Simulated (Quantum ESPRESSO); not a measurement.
# Strain and the band edges of Na3TeBr (invented, antiperovskite type)

Wanted: volume and shear deformation potentials of Na3TeBr (invented, antiperovskite type), with elastic constants from the same runs. The cell was relaxed beforehand at this level; its volume lies 26.4 % under that of the starting entry.

Program: Quantum ESPRESSO 7.5. Level of theory: DFT PBE, scalar-relativistic, plane waves, GBRV ultrasoft pseudopotentials. Results are calculated unless marked as measured.

### 1. The starting structure

Symmetry: Pm-3m, No. 221, cubic system. The conventional cell has a = 5.834 Å, b = 5.834 Å, c = 5.834 Å, α = 90.00°, β = 90.00°, γ = 90.00°. Br has 12 Na at 4.12 Å nearest. Nearest to Te lie 6 Na at 2.92 Å. Na has 2 Te at 2.92 Å nearest. Farther neighbours and most contacts between anions are not listed.

Coordinates:

```cif
data_structure
_symmetry_space_group_name_H-M 'P 1'
_symmetry_Int_Tables_number 1
_cell_length_a 5.8335
_cell_length_b 5.8335
_cell_length_c 5.8335
_cell_angle_alpha 90.000
_cell_angle_beta 90.000
_cell_angle_gamma 90.000
_cell_volume 198.51
loop_
_atom_site_label
_atom_site_type_symbol
_atom_site_fract_x
_atom_site_fract_y
_atom_site_fract_z
_atom_site_occupancy
Br1 Br 0.00000 0.00000 0.00000 1
Te2 Te 0.50000 0.50000 0.50000 1
Na3 Na 0.50000 0.50000 0.00000 1
Na4 Na 0.50000 0.00000 0.50000 1
Na5 Na 0.00000 0.50000 0.50000 1
```

### 2. Ground state

The self-consistent density of the unstrained cell, on which its band runs build.

scf.in

```
 &control
    calculation='scf',
    prefix='x',
    outdir='./tmp',
    pseudo_dir='./pseudo',
    tprnfor=.true.,
    tstress=.true.,
 /
 &system
    ibrav=0,
    nat=5,
    ntyp=3,
    ecutwfc=45.0,
    ecutrho=270.0,
    occupations='fixed',
    nbnd=22,
 /
 &electrons
    conv_thr=1.0d-12,
    mixing_beta=0.7,
    electron_maxstep=100,
 /
ATOMIC_SPECIES
 Br     79.9040  Br.upf
 Te    127.6000  Te.upf
 Na     22.9898  Na.upf
CELL_PARAMETERS angstrom
     5.833507903    0.000000000    0.000000000
     0.000000000    5.833507903    0.000000000
     0.000000000    0.000000000    5.833507903
ATOMIC_POSITIONS crystal
 Br     0.000000000   0.000000000   0.000000000
 Te     0.500000000   0.500000000   0.500000000
 Na     0.500000000   0.500000000   0.000000000
 Na     0.500000000   0.000000000   0.500000000
 Na     0.000000000   0.500000000   0.500000000
K_POINTS automatic
 4 4 4 0 0 0
```

Run with:

```
$ OMP_NUM_THREADS=1 mpirun -n 4 pw.x -nk 4 -in scf.in > scf.out
```

The program printed:

```text
Program PWSCF v.7.5

     This program is part of the open-source Quantum ESPRESSO suite
     for quantum simulation of materials; please cite
         "P. Giannozzi et al., J. Phys.:Condens. Matter 21 395502 (2009);
         "P. Giannozzi et al., J. Phys.:Condens. Matter 29 465901 (2017);
         "P. Giannozzi et al., J. Chem. Phys. 152 154105 (2020);
     in publications or presentations arising from this work. More details at

     Message from routine setup:
[...]
Total force =     0.000000     Total SCF correction =     0.000000

     Computing stress (Cartesian axis) and pressure

          total   stress  (Ry/bohr**3)                   (kbar)     P=       -0.25
[...]
0.00000000  -0.00000169   0.00000000            0.00       -0.25        0.00
   0.00000000   0.00000000  -0.00000169            0.00        0.00       -0.25

     Writing all to output data dir ./tmp/x.save/ :
     XML data file, charge density, pseudopotentials, collected wavefunctions

   JOB DONE.
[key lines of the parts left out:]
!    total energy              =    -359.73660575 Ry
convergence has been achieved in  14 iterations
```

Run time: 31 s. Hardware: 4 MPI ranks of Arm Neoverse N1, shared host; peak memory 0.19 GiB.

Numbers from this step:

| Property | Result |
| --- | --- |
| free energy | -4894.4659 eV |
| energy per atom | -978.8932 eV |
| volume per atom | 39.70 Å³ |
| pressure | -0.02500 GPa |
| gap on the ground-state mesh | 2.408 eV |

At this level the gap is 2.41 eV on the k-mesh of the self-consistent run, which can miss the band edges.

### 3. Effective masses

The curvature is taken from levels at small steps around each extremum, in 13 directions and at two step lengths.

bands.in

```
 &control
  verbosity = 'high'
    calculation='bands',
    prefix='x',
    outdir='./tmp',
    pseudo_dir='./pseudo',
 /
 &system
  nbnd = 31
    ibrav=0,
    nat=5,
    ntyp=3,
    ecutwfc=45.0,
    ecutrho=270.0,
    occupations='fixed',
 /
 &electrons
  diago_full_acc = .true.
  diago_thr_init = 1.0d-9
    conv_thr=1.0d-12,
    mixing_beta=0.7,
    electron_maxstep=100,
 /
ATOMIC_SPECIES
 Br     79.9040  Br.upf
 Te    127.6000  Te.upf
 Na     22.9898  Na.upf
CELL_PARAMETERS angstrom
     5.833507903    0.000000000    0.000000000
     0.000000000    5.833507903    0.000000000
     0.000000000    0.000000000    5.833507903
ATOMIC_POSITIONS crystal
 Br     0.000000000   0.000000000   0.000000000
 Te     0.500000000   0.500000000   0.500000000
 Na     0.500000000   0.500000000   0.000000000
 Na     0.500000000   0.000000000   0.500000000
 Na     0.000000000   0.500000000   0.500000000
K_POINTS crystal
 106
   0.000000000  0.000000000  0.000000000 1
   0.007427453  0.000000000  0.000000000 1
   0.000000000  0.007427453  0.000000000 1
   0.000000000  0.000000000  0.007427453 1
   0.005252002  0.005252002  0.000000000 1
   0.005252002 -0.005252002  0.000000000 1
   0.005252002  0.000000000  0.005252002 1
   0.005252002  0.000000000 -0.005252002 1
      [... 98 more points cut here ...]
```

Run with:

```
$ OMP_NUM_THREADS=1 mpirun -n 4 pw.x -nk 4 -in bands.in > bands.out
```

The program printed:

```text
[banner, memory and clock lines left out]
Program PWSCF v.7.5

     Atomic positions and unit cell read from directory:
     ./tmp/x.save/

     Message from routine setup:
     using ibrav=0 with symmetry is DISCOURAGED, use correct ibrav instead

     G-vector sticks info

     bravais-lattice index     =            0
     lattice parameter (alat)  =      11.0237  a.u.
     unit-cell volume          =    1339.6334 (a.u.)^3
     number of atoms/cell      =            5
     number of atomic types    =            3
     number of electrons       =        40.00
[...]
7.0132   7.0145   7.9643   7.9653   7.9653   8.6095   8.6245

          k = 0.0000 0.0000 0.0074 (  6859 PWs)   bands (ev):

[...]
7.0132   7.0145   7.9643   7.9653   7.9653   8.6095   8.6245

     [... levels at further points cut ...]
          k = 0.0161-0.0161-0.0161 (  6862 PWs)   bands (ev):

[...]
-22.9971 -22.9563 -22.9562 -22.9562 -12.3576  -8.7994  -0.7752  -0.7752
    -0.7716  -0.0563  -0.0496  -0.0496   2.3697   4.4224   4.4224   7.0012
     7.0012   7.0135   7.9474   7.9659   7.9659   8.5607   8.5607

     XML data file, pseudopotentials, collected wavefunctions
```

Elapsed: 2 min, on 4 MPI ranks; peak memory 0.14 GiB; 8.1 min of CPU time.

Numbers from this step:

- gap: 2.408 eV
- least direct gap at the extrema: 2.408 eV

Principal masses from central differences at 0.008 and 0.03 1/Å; none where several bands meet, where no mass tensor could be fitted or where the gap at the point is too small for a parabola; 0.04 and 0.08 1/Å away from Γ, extrapolated to zero step, since the plane-wave count jumps with k. Band extrema:

```csv
band,point,k1,k2,k3,valleys in the zone,degeneracy,E - E_VBM (eV),direct gap there (eV),m1 (m_e),m2 (m_e),m3 (m_e),DOS mass of one valley (m_e),conductivity mass (m_e),non-parabolicity (1/eV)
conduction,Γ,0,0,0,1,1,2.408,2.408,0.318,0.318,0.318,0.318,0.318,-
valence,Γ,0,0,0,1,3,0,2.408,-,-,-,-,-,-
```

The refined gap is 2.408 eV, within a few meV of the value on the ground-state mesh. The valence top is threefold here, which spin–orbit coupling would split.

### 4. Ground state of the strained cell: uniform, +1 %

Uniform scaling of the cell gives the volume potentials and the stiffness against it.

The cell differs from the one that the last finished run ended in (a 5.834 → 5.892 Å, b 5.834 → 5.892 Å, c 5.834 → 5.892 Å).

Edit scf.in of step 2 so:

```diff
@@ -18,3 +18,3 @@
  &electrons
-    conv_thr=1.0d-12,
+    conv_thr=1.0d-10,
     mixing_beta=0.7,
@@ -27,5 +27,5 @@
 CELL_PARAMETERS angstrom
-     5.833507903    0.000000000    0.000000000
-     0.000000000    5.833507903    0.000000000
-     0.000000000    0.000000000    5.833507903
+     5.891842982    0.000000000    0.000000000
+     0.000000000    5.891842982    0.000000000
+     0.000000000    0.000000000    5.891842982
 ATOMIC_POSITIONS crystal
```

Run with:

```
$ OMP_NUM_THREADS=1 mpirun -n 4 pw.x -nk 4 -in scf.in > scf.out
```

The program printed:

```text
[banner, memory and clock lines left out]
Program PWSCF v.7.5

     Message from routine setup:
     using ibrav=0 with symmetry is DISCOURAGED, use correct ibrav instead

     G-vector sticks info

     bravais-lattice index     =            0
     lattice parameter (alat)  =      11.1340  a.u.
     unit-cell volume          =    1380.2257 (a.u.)^3
     number of atoms/cell      =            5
     number of atomic types    =            3
     number of electrons       =        40.00
[...]
atom    5 type  3   force =     0.00000000    0.00000000    0.00000000

     Total force =     0.000000     Total SCF correction =     0.000000

     Computing stress (Cartesian axis) and pressure

          total   stress  (Ry/bohr**3)                   (kbar)     P=       -3.82
[...]
0.00000000  -0.00002599   0.00000000            0.00       -3.82        0.00
   0.00000000   0.00000000  -0.00002599            0.00        0.00       -3.82

     XML data file, charge density, pseudopotentials, collected wavefunctions
[key lines of the parts left out:]
!    total energy              =    -359.73609547 Ry
convergence has been achieved in  11 iterations
```

It took 27 s on 4 MPI ranks; peak memory 0.19 GiB.

The run ends at a pressure of -0.38 GPa.

### 5. Strained cell: uniform, +1 %

The levels at the band extrema in this cell.

bands.in

```
 &control
  verbosity = 'high'
    calculation='bands',
    prefix='x',
    outdir='./tmp',
    pseudo_dir='./pseudo',
 /
 &system
  nbnd = 29
    ibrav=0,
    nat=5,
    ntyp=3,
    ecutwfc=45.0,
    ecutrho=270.0,
    occupations='fixed',
 /
 &electrons
  diago_full_acc = .true.
  diago_thr_init = 1.0d-9
    conv_thr=1.0d-10,
    mixing_beta=0.7,
    electron_maxstep=100,
 /
ATOMIC_SPECIES
 Br     79.9040  Br.upf
 Te    127.6000  Te.upf
 Na     22.9898  Na.upf
CELL_PARAMETERS angstrom
     5.891842982    0.000000000    0.000000000
     0.000000000    5.891842982    0.000000000
     0.000000000    0.000000000    5.891842982
ATOMIC_POSITIONS crystal
 Br     0.000000000   0.000000000   0.000000000
 Te     0.500000000   0.500000000   0.500000000
 Na     0.500000000   0.500000000   0.000000000
 Na     0.500000000   0.000000000   0.500000000
 Na     0.000000000   0.500000000   0.500000000
K_POINTS crystal
 2
   0.000000000  0.000000000  0.000000000 1
   0.000000000  0.000000000  0.000000000 1
```

Run with:

```
$ OMP_NUM_THREADS=1 mpirun -n 4 pw.x -nk 4 -in bands.in > bands.out
```

The program printed:

```text
[banner, memory and clock lines left out]
Program PWSCF v.7.5

     Atomic positions and unit cell read from directory:
     ./tmp/x.save/

     Message from routine setup:
     using ibrav=0 with symmetry is DISCOURAGED, use correct ibrav instead

     Message from routine divide_et_impera:
     suboptimal parallelization: some nodes have no k-points

     G-vector sticks info

     bravais-lattice index     =            0
     lattice parameter (alat)  =      11.1340  a.u.
     unit-cell volume          =    1380.2257 (a.u.)^3
     number of atoms/cell      =            5
[...]
-51.2605 -51.2601 -51.2601 -23.1960 -23.1960 -23.1960 -23.1946 -23.1946
   -23.1946 -23.1496 -23.1496 -23.1496 -12.4562  -8.9117  -0.8710  -0.8710
    -0.8710  -0.1885  -0.1885  -0.1885   2.1838   4.2344   4.2344   6.8411
     6.8411   6.8411   7.6878   7.6878   7.6878

          k = 0.0000 0.0000 0.0000 (  7075 PWs)   bands (ev):

   -51.2605 -51.2601 -51.2601 -23.1960 -23.1960 -23.1960 -23.1946 -23.1946
   -23.1946 -23.1496 -23.1496 -23.1496 -12.4562  -8.9117  -0.8710  -0.8710
    -0.8710  -0.1885  -0.1885  -0.1885   2.1838   4.2344   4.2344   6.8411
     6.8411   6.8411   7.6878   7.6878   7.6878

     XML data file, pseudopotentials, collected wavefunctions
```

Wall time 4.8 s (4 MPI ranks); peak memory 0.15 GiB; 19 s of CPU time.

From the highest filled level of the list; bands 1 to 20 are filled. Levels at the listed points:

```csv
k1,k2,k3,band 18 (eV),band 19 (eV),band 20 (eV),band 21 (eV),band 22 (eV),band 23 (eV)
0,0,0,0,0,0,2.372,4.423,4.423
0,0,0,0,0,0,2.372,4.423,4.423
```

### 6. Ground state of the strained cell: uniform, -1 %

The same strain reversed: the difference of the two runs gives the linear term.

The cell differs from the one that the last finished run ended in (a 5.892 → 5.775 Å, b 5.892 → 5.775 Å, c 5.892 → 5.775 Å).

Edit scf.in of step 4 so:

```diff
@@ -27,5 +27,5 @@
 CELL_PARAMETERS angstrom
-     5.891842982    0.000000000    0.000000000
-     0.000000000    5.891842982    0.000000000
-     0.000000000    0.000000000    5.891842982
+     5.775172824    0.000000000    0.000000000
+     0.000000000    5.775172824    0.000000000
+     0.000000000    0.000000000    5.775172824
 ATOMIC_POSITIONS crystal
```

Run with:

```
$ OMP_NUM_THREADS=1 mpirun -n 4 pw.x -nk 4 -in scf.in > scf.out
```

The program printed:

```text
[banner, memory and clock lines left out]
Program PWSCF v.7.5

     Message from routine setup:
     using ibrav=0 with symmetry is DISCOURAGED, use correct ibrav instead

     G-vector sticks info

     bravais-lattice index     =            0
     lattice parameter (alat)  =      10.9135  a.u.
     unit-cell volume          =    1299.8450 (a.u.)^3
     number of atoms/cell      =            5
     number of atomic types    =            3
     number of electrons       =        40.00
[...]
atom    5 type  3   force =     0.00000000    0.00000000    0.00000000

     Total force =     0.000000     Total SCF correction =     0.000000

     Computing stress (Cartesian axis) and pressure

          total   stress  (Ry/bohr**3)                   (kbar)     P=        3.85
[...]
0.00000000   0.00002616   0.00000000            0.00        3.85        0.00
   0.00000000   0.00000000   0.00002616            0.00        0.00        3.85

     XML data file, charge density, pseudopotentials, collected wavefunctions
[key lines of the parts left out:]
!    total energy              =    -359.73606711 Ry
convergence has been achieved in  12 iterations
```

Run time: 27 s. Hardware: 4 MPI ranks; peak memory 0.18 GiB.

The run ends at a pressure of 0.39 GPa.

### 7. Strained cell: uniform, -1 %

Edit bands.in of step 5 so:

```diff
@@ -28,5 +28,5 @@
 CELL_PARAMETERS angstrom
-     5.891842982    0.000000000    0.000000000
-     0.000000000    5.891842982    0.000000000
-     0.000000000    0.000000000    5.891842982
+     5.775172824    0.000000000    0.000000000
+     0.000000000    5.775172824    0.000000000
+     0.000000000    0.000000000    5.775172824
 ATOMIC_POSITIONS crystal
```

Run with:

```
$ OMP_NUM_THREADS=1 mpirun -n 4 pw.x -nk 4 -in bands.in > bands.out
```

The program printed:

```text
[banner, memory and clock lines left out]
Program PWSCF v.7.5

     Atomic positions and unit cell read from directory:
     ./tmp/x.save/

     Message from routine setup:
     using ibrav=0 with symmetry is DISCOURAGED, use correct ibrav instead

     Message from routine divide_et_impera:
     suboptimal parallelization: some nodes have no k-points

     G-vector sticks info

     bravais-lattice index     =            0
     lattice parameter (alat)  =      10.9135  a.u.
     unit-cell volume          =    1299.8450 (a.u.)^3
     number of atoms/cell      =            5
[...]
-50.8600 -50.8595 -50.8595 -22.7961 -22.7961 -22.7961 -22.7940 -22.7940
   -22.7940 -22.7579 -22.7579 -22.7579 -12.2539  -8.6821  -0.6724  -0.6724
    -0.6724   0.0992   0.0992   0.0992   2.5421   4.6050   4.6050   7.1938
     7.1938   7.1938   8.2545   8.2545   8.2545

          k = 0.0000 0.0000 0.0000 (  6619 PWs)   bands (ev):

   -50.8600 -50.8595 -50.8595 -22.7961 -22.7961 -22.7961 -22.7940 -22.7940
   -22.7940 -22.7579 -22.7579 -22.7579 -12.2539  -8.6821  -0.6724  -0.6724
    -0.6724   0.0992   0.0992   0.0992   2.5421   4.6050   4.6050   7.1938
     7.1938   7.1938   8.2545   8.2545   8.2545

     XML data file, pseudopotentials, collected wavefunctions
```

It took 4.7 s on 4 MPI ranks; peak memory 0.14 GiB; 18 s of CPU time.

From the highest filled level of the list; bands 1 to 20 are filled. Levels at the listed points:

```csv
k1,k2,k3,band 18 (eV),band 19 (eV),band 20 (eV),band 21 (eV),band 22 (eV),band 23 (eV)
0,0,0,0,0,0,2.443,4.506,4.506
0,0,0,0,0,0,2.443,4.506,4.506
```

### 8. Ground state of the strained cell: along z, +1 %

A stretch along z lowers the symmetry: it can split degenerate edges and shift valleys on the z axis against those on x and y.

The cell differs from the one that the last finished run ended in (a 5.775 → 5.834 Å, b 5.775 → 5.834 Å, c 5.775 → 5.892 Å).

Edit scf.in of step 6 so:

```diff
@@ -27,5 +27,5 @@
 CELL_PARAMETERS angstrom
-     5.775172824    0.000000000    0.000000000
-     0.000000000    5.775172824    0.000000000
-     0.000000000    0.000000000    5.775172824
+     5.833507903    0.000000000    0.000000000
+     0.000000000    5.833507903    0.000000000
+     0.000000000    0.000000000    5.891842982
 ATOMIC_POSITIONS crystal
```

Run with:

```
$ OMP_NUM_THREADS=1 mpirun -n 4 pw.x -nk 4 -in scf.in > scf.out
```

The program printed:

```text
[banner, memory and clock lines left out]
Program PWSCF v.7.5

     Message from routine setup:
     using ibrav=0 with symmetry is DISCOURAGED, use correct ibrav instead

     G-vector sticks info

     bravais-lattice index     =            0
     lattice parameter (alat)  =      11.0237  a.u.
     unit-cell volume          =    1353.0298 (a.u.)^3
     number of atoms/cell      =            5
     number of atomic types    =            3
     number of electrons       =        40.00
[...]
atom    5 type  3   force =     0.00000000    0.00000000    0.00000000

     Total force =     0.000000     Total SCF correction =     0.000000

     Computing stress (Cartesian axis) and pressure

          total   stress  (Ry/bohr**3)                   (kbar)     P=       -1.47
[...]
0.00000000  -0.00000327   0.00000000            0.00       -0.48        0.00
   0.00000000   0.00000000  -0.00002336            0.00        0.00       -3.44

     XML data file, charge density, pseudopotentials, collected wavefunctions
[key lines of the parts left out:]
!    total energy              =    -359.73645700 Ry
convergence has been achieved in  11 iterations
```

The job ended after 35 s (4 MPI ranks; peak memory 0.19 GiB; 2.4 min of CPU time).

The run ends at a pressure of -0.15 GPa.

### 9. Strained cell: along z, +1 %

Edit bands.in of step 7 so:

```diff
@@ -28,5 +28,5 @@
 CELL_PARAMETERS angstrom
-     5.775172824    0.000000000    0.000000000
-     0.000000000    5.775172824    0.000000000
-     0.000000000    0.000000000    5.775172824
+     5.833507903    0.000000000    0.000000000
+     0.000000000    5.833507903    0.000000000
+     0.000000000    0.000000000    5.891842982
 ATOMIC_POSITIONS crystal
```

Run with:

```
$ OMP_NUM_THREADS=1 mpirun -n 4 pw.x -nk 4 -in bands.in > bands.out
```

The program printed:

```text
[banner, memory and clock lines left out]
Program PWSCF v.7.5

     Atomic positions and unit cell read from directory:
     ./tmp/x.save/

     Message from routine setup:
     using ibrav=0 with symmetry is DISCOURAGED, use correct ibrav instead

     Message from routine divide_et_impera:
     suboptimal parallelization: some nodes have no k-points

     G-vector sticks info

     bravais-lattice index     =            0
     lattice parameter (alat)  =      11.0237  a.u.
     unit-cell volume          =    1353.0298 (a.u.)^3
     number of atoms/cell      =            5
[...]
-51.1513 -51.1179 -51.1175 -23.0858 -23.0858 -23.0547 -23.0537 -23.0537
   -23.0519 -23.0406 -23.0108 -23.0108 -12.3909  -8.8376  -0.8171  -0.8017
    -0.8017  -0.0966  -0.0966  -0.0946   2.2997   4.3244   4.3876   6.9432
     6.9432   6.9828   7.8488   7.8836   7.8836

          k = 0.0000 0.0000 0.0000 (  6915 PWs)   bands (ev):

   -51.1513 -51.1179 -51.1175 -23.0858 -23.0858 -23.0547 -23.0537 -23.0537
   -23.0519 -23.0406 -23.0108 -23.0108 -12.3909  -8.8376  -0.8171  -0.8017
    -0.8017  -0.0966  -0.0966  -0.0946   2.2997   4.3244   4.3876   6.9432
     6.9432   6.9828   7.8488   7.8836   7.8836

     XML data file, pseudopotentials, collected wavefunctions
```

The job ended after 4.8 s (4 MPI ranks; peak memory 0.14 GiB).

From the highest filled level of the list; bands 1 to 20 are filled. Levels at the listed points:

```csv
k1,k2,k3,band 18 (eV),band 19 (eV),band 20 (eV),band 21 (eV),band 22 (eV),band 23 (eV)
0,0,0,-0.002,-0.002,0,2.394,4.419,4.482
0,0,0,-0.002,-0.002,0,2.394,4.419,4.482
```

(Part 1 of 2 ends here.)

[Launcher and loader lines and one remark on files are left out of these logs.]

[Logs are printed without paths, hosts, clocks, repeated set-up lines and the standing remarks that a program may print on its own settings, such as how far it seeks lower states.]

[Hosts, paths, dates, database ids (printed as entryN), source tags and the programs' standing remarks are cut or masked in the printed files.]
